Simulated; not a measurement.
# From PBEsol to G0W0: MgCdTe2 (zincblende [001] superlattice) (P-4m2), part 2 of 2

Aim: the quasiparticle gap of MgCdTe2 (zincblende [001] superlattice) (P-4m2), starting from PBEsol.

PBEsol, then G0W0 on it, plane waves, PAW. Known limits of the many-body steps: finite bands, screening cutoff and k mesh; no spin-orbit coupling in G0W0; d shells not analysed; screening cutoff under 40 eV in some runs.

So far. Step 2 (The PBEsol band structure): Over mesh and path the gap is 1.423 eV, direct, at k = Γ. The program's warnings for this run: near symmetry operations not taken. Step 3 (The quasiparticle correction): Over 8 of 18 irreducible mesh points the G0W0 gap is 2.338 eV, direct, at k = Γ. The PBEsol gap of this run on the mesh is 1.419 eV. The two states that bound the G0W0 gap lie that far apart at the start, so the correction of the gap is 2.338 − 1.419 = +0.919 eV.

The structure was built from a prototype and need not be the compound's stable phase.

### 4. Spin-orbit coupling in PBEsol

This run has two-component orbitals with spin-orbit coupling.

This step: DFT, PBEsol with spin-orbit coupling, plane waves, PAW; PAW set soft_1.

File input.yaml:

```yaml
crystal:
  lattice:
    - [4.5763723604, 0.0, 0.0]
    - [0.0, 4.5763129281, 0.0]
    - [0.0, 0.0, 6.4455745465]
  atoms:
    - { symbol: Cd, position: [0.0, 0.0, 0.1247966976] }
    - { symbol: Te, position: [0.5, 0.0, 0.378355293] }
    - { symbol: Mg, position: [0.5, 0.5, 0.6248127342] }
    - { symbol: Te, position: [0.0, 0.5, 0.8712558523] }
kpoints:
  mp_grid: { grid: [6, 6, 4] }
  band_path:
    path:
      - [0.0, 0.0, 0.0]
      - [0.5, 0.0, 0.0]
      - [0.5, 0.5, 0.0]
      - [0.0, 0.5, 0.0]
      - [0.0, 0.0, 0.5]
      - [0.5, 0.0, 0.5]
      - [0.5, 0.5, 0.5]
      - [0.0, 0.5, 0.5]
    npoints: 1
hamiltonian:
  xc: pbesol
  pseudopotentials: { kind: paw_fr, paw: { folder: soft_1 }, xc_functional: pbe }
scf:
  occupations: { method: fixed }
  n_extra_bands: 10
magnetization:
  noncollinear: true
  spin_orbit: true
output:
  eigenvalues: true
```

Started as:

```
$ dft run input.yaml --threads 4 --pin off --max-ram 17510MiB --backend cpu --events-out ev --progress --plain --runs-dir out
```

Numbers of over 12 decimals in the logs are rounded to 6 here.

The program printed:

```text
[...]
non-collinear run that drives no moment, with spin-orbit: no starting moment large enough to seed its density (crystal.atoms[].spin), no starting occupations that ask for one, no magnetisation constraint and no magnetic field, so the semilocal B_xc is pinned to zero
Crystal: 4 atoms, lattice volume = 134.989 Å³
Basis set: ecut = 420 eV, 2661 PW (Γ)
Bands: 72, of which v1, the nominal top of the filled ones, is band 62 counted from 1 (61 counted from 0)
Symmetry: 4 space group operations + 4 with time reversal
[...]
k-points: 48 of 144 (time reversal used)
Projection manifold: j_resolved (fully-relativistic pseudo-atomic orbitals)
[...]
SCF iter   1: F=—  HF=-23909.872446 eV  |F-HF|=—  |Δ(HF+E_count)|=         —  Δρ=2.35e-2  dr2=6.51e-1  dr2_m=0.00e0 (ungated)  ethr=3.10e-3  |M|=0.00e0 ∫|m|=0.00e0 μB  |m|>n=0.0e0 m-floor=0.0e0 τ_xc=0.0e0  β_m=0.30  ⟨swp⟩=8.6  Hψ=14310  notcnv=0  defer=266
[...]
spin=Noncollinear: Resta preconditioning applied to the charge; magnetization (m_x, m_y, m_z) channels mix plain (no charge-response kernel on spin).
SCF iter   2: F=—  HF=-23909.784576 eV  |F-HF|=—  |Δ(HF+E_count)|=   8.79e-2  Δρ=1.64e-2  dr2=3.23e-1  dr2_m=0.00e0 (ungated)  ethr=1.05e-3  |M|=0.00e0 ∫|m|=0.00e0 μB  |m|>n=0.0e0 m-floor=0.0e0 τ_xc=0.0e0  β_m=0.60  ⟨swp⟩=2.6  Hψ=4327  notcnv=0  defer=284
[...]
SCF iter   9: F=-23909.758801 eV  HF=-23909.758801 eV  |F-HF|=1.03e-8  |Δ(HF+E_count)|=   4.66e-7  Δρ=2.59e-6  dr2=1.18e-8  dr2_m=0.00e0 (ungated)  ethr=1.61e-10  |M|=0.00e0 ∫|m|=0.00e0 μB  |m|>n=0.0e0 m-floor=0.0e0 τ_xc=0.0e0  ⟨swp⟩=18.8  Hψ=19156  notcnv=0
SCF 1 converged in 9 iterations: F = -23909.758801 eV  dr2 = 1.18e-8
[...]
SCF converged after 9 iterations
Magnetization: |M| = 0.0000 μB,  M = (+0.0000, +0.0000, +0.0000) μB
Absolute magnetization: 0.0000 μB (∫|m|)
  site 0: m = (+0.0000, +0.0000, +0.0000) μB, |m| = 0.0000 μB  (R = 1.16 Å)
  site 1: m = (+0.0000, +0.0000, +0.0000) μB, |m| = 0.0000 μB  (R = 1.15 Å)
  site 2: m = (+0.0000, +0.0000, +0.0000) μB, |m| = 0.0000 μB  (R = 1.15 Å)
  site 3: m = (+0.0000, +0.0000, +0.0000) μB, |m| = 0.0000 μB  (R = 1.15 Å)
Free energy (F): -23909.758801 eV
[...]
Internal energy: -23909.758801 eV  (E = F + TS)
E sigma→0 (E₀):  -23909.758801 eV
Fermi energy:    6.066387 eV
[...]
--- Band table (eV; the first three rows and the last of 48) ---
  k-point 0: bands = [... 58 lower, 6.0386, 6.0386, 6.0664, 6.0664, 7.2247, 7.2247, 8.4576, 8.4576, ... 6 higher]
  k-point 1: bands = [... 58 lower, 5.3889, 5.3889, 5.7496, 5.7496, 8.1896, 8.1896, 8.7961, 8.7961, ... 6 higher]
  k-point 2: bands = [... 58 lower, 5.0479, 5.0479, 5.2655, 5.2655, 8.9595, 8.9595, 9.3039, 9.3039, ... 6 higher]
  k-point 47: bands = [... 58 lower, 3.9743, 3.9743, 4.0434, 4.0434, 10.1813, 10.1813, 10.3300, 10.3300, ... 6 higher]
```

Wall time 43 s (4 threads of Arm Neoverse V1, shared host); peak memory 1.3 GiB.

This step gave:

```yaml
gap: 1.158 eV
valence_top_at: Γ
conduction_bottom_at: Γ
least_direct_gap: 1.158 eV
```

Over mesh and listed points the gap is 1.158 eV, direct, at k = Γ. PBEsol+SOC against PBEsol: 1.158 − 1.423 = −0.265 eV, with the same mesh, set of files (read in its fully relativistic form for the spin-orbit run) and cutoff, and both edges at the same k points. The spin-orbit run sees mesh and listed points alone, so its gap is an upper bound: the coupling can move an edge off these points, the more so as this crystal has no centre of inversion, and the change over the zone, its sign included where it is small, is not known. The program's warnings for this run: near symmetry operations not taken.

### 5. The runs together

Each gap is the least one over the points named; times are wall times on shared hosts, not benchmarks. A G0W0 time includes the run's own self-consistent start. Runs with listed points see these and the mesh alone, so an edge that moves elsewhere is missed. Rows marked * are further runs, not shown as steps, whose inputs differ from the G0W0 step on the same start in the columns given; solver thresholds can differ too.

| level | mesh | files, cutoff | bands summed, screening | points | gap (eV) | valence top | conduction bottom | least direct gap (eV) | time |
| --- | --- | --- | --- | --- | --- | --- | --- | --- | --- |
| PBEsol | 6×6×4 | soft_1 PAW, 420 eV | - | mesh and path | 1.423 | Γ | Γ | 1.423 | 14 s |
| PBEsol+SOC | 6×6×4 | soft_1 PAW, 420 eV | - | mesh and listed points | 1.158 | Γ | Γ | 1.158 | 43 s |
| G0W0@PBEsol* | 4×4×2 | soft_1 PAW, 420 eV | 97, 36 eV | 8 of 18 irreducible mesh points | 2.283 | Γ | Γ | 2.283 | 27 s |
| G0W0@PBEsol | 4×4×2 | soft_1 PAW, 420 eV | 292, 90 eV | 8 of 18 irreducible mesh points | 2.338 | Γ | Γ | 2.338 | 2.4 min |

### 6. What came out

| Item | Value |
| --- | --- |
| PBEsol gap over mesh and path | 1.423 eV, direct, at k = Γ |
| G0W0@PBEsol gap over 8 of 18 irreducible mesh points | 2.338 eV, direct, at k = Γ |
| PBEsol+SOC gap over mesh and listed points | 1.158 eV |
| GW settings | 4×4×2 mesh, 261 empty bands, screening to 90 eV, PAW set soft_1 files |
| known limits | finite bands, screening cutoff and k mesh; no spin-orbit coupling in G0W0; d shells not analysed; screening cutoff under 40 eV in some runs |

Over 8 of 18 irreducible mesh points the G0W0 gap is 2.338 eV, direct, at k = Γ. The PBEsol gap of this run on the mesh is 1.419 eV. The two states that bound the G0W0 gap lie that far apart at the start, so the correction of the gap is 2.338 − 1.419 = +0.919 eV. The valence state moves by 5.287 − 5.803 = −0.516 eV and the conduction state by 7.625 − 7.222 = +0.403 eV, on the run's own scale; with 97 bands the edge states move by −0.021 and +0.843 eV, so the split between the edges depends on the bands and cutoff. Both edges that PBEsol shows over mesh and path lie at k points where levels were corrected. Levels at other points were not corrected, so a lower G0W0 gap elsewhere in the zone is not ruled out. From 97 bands and 36 eV to 292 bands and 90 eV the gap moves by 2.338 − 2.283 = +0.055 eV; bands and screening cutoff rise together, so their parts are not told apart. Two runs can't test a law of convergence, so the limit is not known. PBEsol+SOC against PBEsol: 1.158 − 1.423 = −0.265 eV, with the same mesh, set of files (read in its fully relativistic form for the spin-orbit run) and cutoff, and both edges at the same k points. The spin-orbit run sees mesh and listed points alone, so its gap is an upper bound: the coupling can move an edge off these points, the more so as this crystal has no centre of inversion, and the change over the zone, its sign included where it is small, is not known. What spin-orbit coupling does to the G0W0 levels was not computed, so no sum with the G0W0 gap is formed. For the G0W0 step: the program's warnings for this run: near symmetry operations not taken. For the further run with 97 bands on the 4×4×2 mesh, the program warns: near symmetry operations not taken. The G0W0 runs are scalar-relativistic. One-shot GW is known to converge slowly in bands for compounds with shallow d shells. The cell holds Cd; the filling of the d shell and its place against the gap were not analysed here. No pair of G0W0 runs that differ in the mesh alone is shown (4×4×2 is a supercell whose nearest images lie 13 Å apart), so the error from the mesh is not known here. G0W0 is shown with one set of atomic data (soft_1 PAW), so the error from the files is not known here. A screening cutoff under 40 eV is crude: G0W0@PBEsol with 97 bands at 36 eV.

[Paths, hosts, dates, memory and timing lines, banners, echoed tables and standing remarks are left out of the program output.]

[Logs are printed without paths, hosts, clocks, repeated set-up lines and the standing remarks that a program may print on its own settings, such as how far it seeks lower states.]

[Runs of the session that timed out or met a known fault of the program may be left out.]

[Cells called generated may have been cut or substituted from an entry of the Crystallography Open Database or the Materials Project.]

[Hosts, paths, dates, database ids (printed as entryN), source tags and the programs' standing remarks are cut or masked in the printed files.]

[Where an RPA ε∞ is given, it is that of the G0W0 mesh and is not shown converged in it. Names of k-points follow the symmetry that the program found, which can be lower than the space group named. Band edges on a path are those of the sampled points; other points can move an edge, and change direct to indirect where valleys lie close.]

[Hybrid gaps are those of their k-mesh and are not shown converged in it.]
